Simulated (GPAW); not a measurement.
**Collinear magnetic orders of 1 ML Cr on Os(0001), fcc site, 3 substrate layers with GPAW**

Wanted: the moments of 1 ML Cr on Os(0001), fcc site, 3 substrate layers and the energy of each order that was tried.

Calculated with GPAW 26.7.0; PBE; plane waves with GPAW's PAW setups, scalar-relativistic.

Most raw output is cut from this account.

## 1. Set-up

The cell holds 4 atoms: 3 Os and 1 Cr. Cell: a = 2.734 Å, b = 2.734 Å, c = 20.445 Å, α = 90.0°, β = 90.0°, γ = 120.0°. pseudomorphic film on the substrate's lattice, hard-sphere layer spacings, unrelaxed, 14 A of vacuum. Vacuum lies along c.

As a file:

```
Os Cr
1.0
     2.73410    0.00000    0.00000
    -1.36705    2.36780    0.00000
     0.00000    0.00000   20.44458
Os Cr
3 1
Cartesian
  0.0000 0.0000 7.0000
  1.3671 0.7893 9.1598
  0.0000 0.0000 11.3197
  0.0000 1.5785 13.4446
```

## 2. Run 1 (ferro +)

The parallel start comes first: it fits the smallest cell, keeps the most symmetry and shows whether parallel moments form.

The input, order1.py:

```python
import json
import numpy as np
from ase import Atoms
from ase.parallel import paropen, parprint
from gpaw import GPAW

atoms = Atoms(['Os', 'Os', 'Os', 'Cr'],
    cell=[[2.7341, 0.0, 0.0],
         [-1.36705, 2.3678, 0.0],
         [0.0, 0.0, 20.444578]],
    scaled_positions=[[0.0, 0.0, 0.342389],
         [0.666667, 0.333333, 0.448033],
         [0.0, 0.0, 0.553677],
         [0.333333, 0.666667, 0.657611]],
    pbc=True,
    magmoms=[0.0, 0.0, 0.0, 2.5])
atoms.calc = GPAW(mode={'name': 'pw', 'ecut': 500},
    xc='PBE',
    kpts={'size': (14, 14, 1), 'gamma': True},
    occupations={'name': 'fermi-dirac', 'width': 0.05},
    convergence={'density': 1e-05, 'energy': 1e-05},
    maxiter=250,
    symmetry={'tolerance': 1e-4},
    txt='order1.txt')
e = atoms.get_potential_energy(force_consistent=True)
res = {'free_energy': e, 'energy_sigma0': atoms.get_potential_energy(), 'fermi_energy': atoms.calc.get_fermi_level()}
res['moments'] = atoms.get_magnetic_moments().tolist()
res['total'] = atoms.get_magnetic_moment()
parprint('site moments (muB):', np.round(res['moments'], 3))
parprint(f"total moment: {res['total']:.3f} muB")
parprint(f'free energy: {e:.6f} eV')
atoms.calc.write('order1.gpw')
with paropen('results.json', 'w') as f:
    json.dump(res, f)
```

On the command line:

```console
$ OMP_NUM_THREADS=1 mpirun -n 4 gpaw python order1.py > order1.log
```

Wall time 2 min (4 MPI ranks of Arm Neoverse V1, shared host); peak memory 0.96 GiB.

Spin moment in the augmentation sphere by atom:

| atom | spin moment in the augmentation sphere (μB) |
| --- | --- |
| Os1 | 0.08 |
| Os2 | 0.08 |
| Os3 | -0.14 |
| Cr4 | 2.30 |

Read from the output:

| Quantity | Value |
| --- | --- |
| magnetization | 2.773 μB |
| final state | ferromagnetic |

After 46 cycles the largest moment stands at 2.30 μB.

## 3. Order 2, typed as antiferro q=(0,1/2,0) +-

An opposed order shows whether the pairs that it reverses prefer unlike signs.

The cell is doubled to 8 atoms to hold this order. Its mesh is chosen so that both cells sample the same points.

The input, order2.py:

```python
import json
import numpy as np
from ase import Atoms
from ase.parallel import paropen, parprint
from gpaw import GPAW

atoms = Atoms(['Os', 'Os', 'Os', 'Os', 'Os', 'Os', 'Cr', 'Cr'],
    cell=[[2.7341, 0.0, 0.0],
         [-2.7341, 4.7356, 0.0],
         [0.0, 0.0, 20.444578]],
    scaled_positions=[[0.0, 0.0, 0.342389],
         [0.0, 0.5, 0.342389],
         [0.666667, 0.1666665, 0.448033],
         [0.666667, 0.6666665, 0.448033],
         [0.0, 0.0, 0.553677],
         [0.0, 0.5, 0.553677],
         [0.333333, 0.3333335, 0.657611],
         [0.333333, 0.8333335, 0.657611]],
    pbc=True,
    magmoms=[0.0, 0.0, 0.0, 0.0, 0.0, 0.0, 2.5, -2.5])
atoms.calc = GPAW(mode={'name': 'pw', 'ecut': 500},
    xc='PBE',
    kpts={'size': (14, 7, 1), 'gamma': True},
    occupations={'name': 'fermi-dirac', 'width': 0.05},
    convergence={'density': 1e-05, 'energy': 1e-05},
    maxiter=250,
    symmetry={'tolerance': 1e-4},
    txt='order2.txt')
e = atoms.get_potential_energy(force_consistent=True)
res = {'free_energy': e, 'energy_sigma0': atoms.get_potential_energy(), 'fermi_energy': atoms.calc.get_fermi_level()}
res['moments'] = atoms.get_magnetic_moments().tolist()
res['total'] = atoms.get_magnetic_moment()
parprint('site moments (muB):', np.round(res['moments'], 3))
parprint(f"total moment: {res['total']:.3f} muB")
parprint(f'free energy: {e:.6f} eV')
atoms.calc.write('order2.gpw')
with paropen('results.json', 'w') as f:
    json.dump(res, f)
```

On the command line:

```console
$ OMP_NUM_THREADS=1 mpirun -n 4 gpaw python order2.py > order2.log
```

Run time: 16 min. Hardware: 4 MPI ranks; peak memory 1.9 GiB; 63 min of CPU time.

Spin moment in the augmentation sphere by atom:

| atom | spin moment in the augmentation sphere (μB) |
| --- | --- |
| Os1 | 0.02 |
| Os2 | -0.02 |
| Os3 | -0.06 |
| Os4 | 0.06 |
| Os5 | 0.06 |
| Os6 | -0.06 |
| Cr7 | 2.67 |
| Cr8 | -2.67 |

Numbers from this step:

| Quantity | Value |
| --- | --- |
| magnetization | 0 μB |
| final state | antiferromagnetic |

It lies 285 meV a seeded atom under the first start, and its largest moment is 2.67 μB against 2.30 μB.

## 4. Start 3: no spin polarisation

A run without seeds gives the energy of the state without moments.

The input, nospin.py:

```python
import json
import numpy as np
from ase import Atoms
from ase.parallel import paropen, parprint
from gpaw import GPAW

atoms = Atoms(['Os', 'Os', 'Os', 'Cr'],
    cell=[[2.7341, 0.0, 0.0],
         [-1.36705, 2.3678, 0.0],
         [0.0, 0.0, 20.444578]],
    scaled_positions=[[0.0, 0.0, 0.342389],
         [0.666667, 0.333333, 0.448033],
         [0.0, 0.0, 0.553677],
         [0.333333, 0.666667, 0.657611]],
    pbc=True)
atoms.calc = GPAW(mode={'name': 'pw', 'ecut': 500},
    xc='PBE',
    kpts={'size': (14, 14, 1), 'gamma': True},
    occupations={'name': 'fermi-dirac', 'width': 0.05},
    convergence={'density': 1e-05, 'energy': 1e-05},
    maxiter=250,
    symmetry={'tolerance': 1e-4},
    txt='nospin.txt')
e = atoms.get_potential_energy(force_consistent=True)
res = {'free_energy': e, 'energy_sigma0': atoms.get_potential_energy(), 'fermi_energy': atoms.calc.get_fermi_level()}
parprint(f'free energy: {e:.6f} eV')
atoms.calc.write('nospin.gpw')
with paropen('results.json', 'w') as f:
    json.dump(res, f)
```

On the command line:

```console
$ OMP_NUM_THREADS=1 mpirun -n 4 gpaw python nospin.py > nospin.log
```

It took 27 s on 4 MPI ranks; peak memory 0.84 GiB; 1.8 min of CPU time.

Numbers from this step:

| Property | Result |
| --- | --- |
| final state | non-magnetic (no spin polarisation) |

It lies 22.4 meV a seeded atom over the first start.

## 5. Energies of the orders

These are free energies at a smearing of 0.05 eV, so its entropy term is in the differences. They are divided by the number of seeded atoms, so that cells of unlike size compare. Wavevectors q in the names are fractions of the reciprocal vectors of the first run's cell.

Orders:

| start | final state | typed order kept | energy over the lowest (meV a seeded atom) | largest site moment (μB) | net moment (μB a primitive cell) | mesh matched | CPU time (s) |
| --- | --- | --- | --- | --- | --- | --- | --- |
| ferro + | ferromagnetic | yes | 285.1 | 2.298 | 2.773 | yes | 467.8 |
| antiferro q=(0,1/2,0) +- | antiferromagnetic | yes | 0 | 2.671 | 2.76e-4 | yes | 3786 |
| no spin polarisation | non-magnetic | - | 307.5 | 0 | 0 | yes | 109.3 |

## 6. Summary of results

| Quantity | Value |
| --- | --- |
| lowest state found | antiferromagnetic (typed antiferro q=(0,1/2,0) +-) |
| largest site moment | 2.67 μB |
| next state | ferromagnetic, 285 meV a seeded atom higher |
| energy gained by spin polarisation | 308 meV a seeded atom |

**Reading.** The lowest state found is antiferromagnetic, reached from the start antiferro q=(0,1/2,0) +-, with moments up to 2.67 μB. The next state costs 285 meV a seeded atom. Only 3 starts are shown; other collinear patterns, canted and longer-period orders are not.

[Logs and program files are shortened in this print: banners, set-up blocks, solver, clock and traceback lines can be left out without a mark of their own.]

[Logs are printed without paths, hosts, clocks, repeated set-up lines and the standing remarks that a program may print on its own settings, such as how far it seeks lower states.]

[Hosts, paths, dates, database ids (printed as entryN), source tags and the programs' standing remarks are cut or masked in the printed files.]

[Where a cell is said to come from a database of computed structures, the database is the Materials Project.]
